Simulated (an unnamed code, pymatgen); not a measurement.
**What does Mg₂CoS₄ look like in a diffractometer?**

Space group Cm (no. 8), a = 12.6389 Å, b = 3.3627 Å, c = 6.3508 Å, β = 97.70°.

```csv
site,atom,x,y,z
2a,Co,0.2490,0,0.2249
2a,S,0.1466,1/2,0.0364
2a,S,0.3608,0,0.9671
2a,S,0.3487,1/2,0.3932
2a,S,0.1414,0,0.4734
2a,Mg,0.2522,1/2,0.7200
2a,Mg,0.4982,1/2,0.1527
```

A made-up structure: cell and coordinates come from a PBE relaxation of a made-up starting structure.

Q: Which lines appear with Cu Kα (mean) X-rays, λ = 1.54184 Å between 10° and 45°, and how strong are they (lines of intensity 1 or more; isotropic B of 1.47 Å² (Co), 1.79 Å² (S) and 1.99 Å² (Mg))?

```csv
2θ (°),d (Å),I,hkl
14.072,6.2936,87.0,001
14.142,6.2625,100.0,200
18.601,4.7701,2.0,2 0 -1
21.313,4.1688,4.6,201
27.463,3.2477,7.3,110
30.025,2.9762,15.8,2 0 -2
30.127,2.9664,3.5,4 0 -1
30.533,2.9278,2.2,1 1 -1
31.432,2.8461,48.3,111
34.239,2.6189,2.7,310
36.021,2.4933,1.9,3 1 -1
37.717,2.3850,41.4,4 0 -2
38.319,2.3489,73.7,311
40.607,2.2217,1.5,112
43.413,2.0844,13.8,402
43.627,2.0746,2.3,2 0 -3
```

The strongest lines are 200 at 14.14°, 001 at 14.07° and 311 at 38.32°. These are simulated lines (pymatgen; kinematic powder X-ray diffraction, neutral independent atoms without anomalous dispersion, Lorentz-polarisation factor of an unpolarised beam without monochromator).

Intensity goes as |F|² × multiplicity × Lorentz-polarisation factor, with F = Σ f exp(−B s²) × Σ exp 2πi(hx + ky + lz) over the elements, s = sin θ/λ (f in electrons):

| hkl | s (Å⁻¹) | Co: f·T × phase sum | S: f·T × phase sum | Mg: f·T × phase sum | abs F | m | LP | I |
| --- | --- | --- | --- | --- | --- | --- | --- | --- |
| 200 | 0.080 | 25.20 × (-2.00+0.02i) | 14.60 × (-1.95+0.02i) | 10.77 × (0.00-0.10i) | 78.9 | 2 | 129.0 | 100.0 |
| 310 | 0.191 | 20.31 × (-0.04-2.00i) | 10.64 × (-0.10+0.60i) | 8.25 × (1.92+1.93i) | 23.1 | 4 | 20.3 | 2.7 |
| 3 1 -1 | 0.201 | 19.88 × (-1.98-0.28i) | 10.33 × (6.19+1.22i) | 8.06 × (-0.86-2.13i) | 20.4 | 4 | 18.2 | 1.9 |

For 200, |F| is 38 % of what all atoms in phase would give; for 3 1 -1 it is 13 %.

Q: Which lines appear with neutrons of λ = 1.594 Å between 2° and 40°, and how strong are they (lines of intensity 1 or more; isotropic B of 1.04 Å² (Co), 1.66 Å² (S) and 1.6 Å² (Mg))?

| 2θ (°) | d (Å) | I | hkl |
| --- | --- | --- | --- |
| 14.551 | 6.2936 | 20.1 | 001 |
| 14.623 | 6.2625 | 23.0 | 200 |
| 19.236 | 4.7701 | 31.6 | 2 0 -1 |
| 22.043 | 4.1688 | 16.7 | 201 |
| 28.411 | 3.2477 | 16.5 | 110 |
| 29.343 | 3.1468 | 3.7 | 002 |
| 29.491 | 3.1313 | 2.2 | 400 |
| 31.066 | 2.9762 | 10.4 | 2 0 -2 |
| 31.592 | 2.9278 | 9.5 | 1 1 -1 |
| 32.524 | 2.8461 | 41.4 | 111 |
| 34.710 | 2.6719 | 4.0 | 202 |
| 35.435 | 2.6189 | 10.1 | 310 |
| 37.284 | 2.4933 | 8.6 | 3 1 -1 |
| 39.044 | 2.3850 | 58.1 | 4 0 -2 |
| 39.669 | 2.3489 | 100.0 | 311 |

The strongest lines are 311 at 39.67°, 4 0 -2 at 39.04° and 111 at 32.52°. Calculated with pymatgen: kinematic powder neutron diffraction, constant wavelength, bound coherent scattering lengths of natural elements, Lorentz factor 1/(sin² θ cos θ), nuclear scattering alone.

Scattering powers: Co Z = 27, b = 2.49 fm, S Z = 16, b = 2.847 fm and Mg Z = 12, b = 5.375 fm.

What the underlying runs cost (Mg2CoS4), all on 4 threads of Arm Neoverse V2, shared host:

| program | run | level | atoms | k-mesh | cutoff | wall time |
| --- | --- | --- | --- | --- | --- | --- |
| pymatgen | X-ray powder pattern | – | – | – | – | 1.3 s |
| pymatgen | neutron powder pattern | – | – | – | – | 1.3 s |
| unnamed code | cell relaxation | PBE, spin-polarised | 7 | 8×8×5 | 420 eV | 15 min |

[Logs are printed without paths, hosts, clocks, repeated set-up lines and the standing remarks that a program may print on its own settings, such as how far it seeks lower states.]

[A formula made up here can match a known compound.]
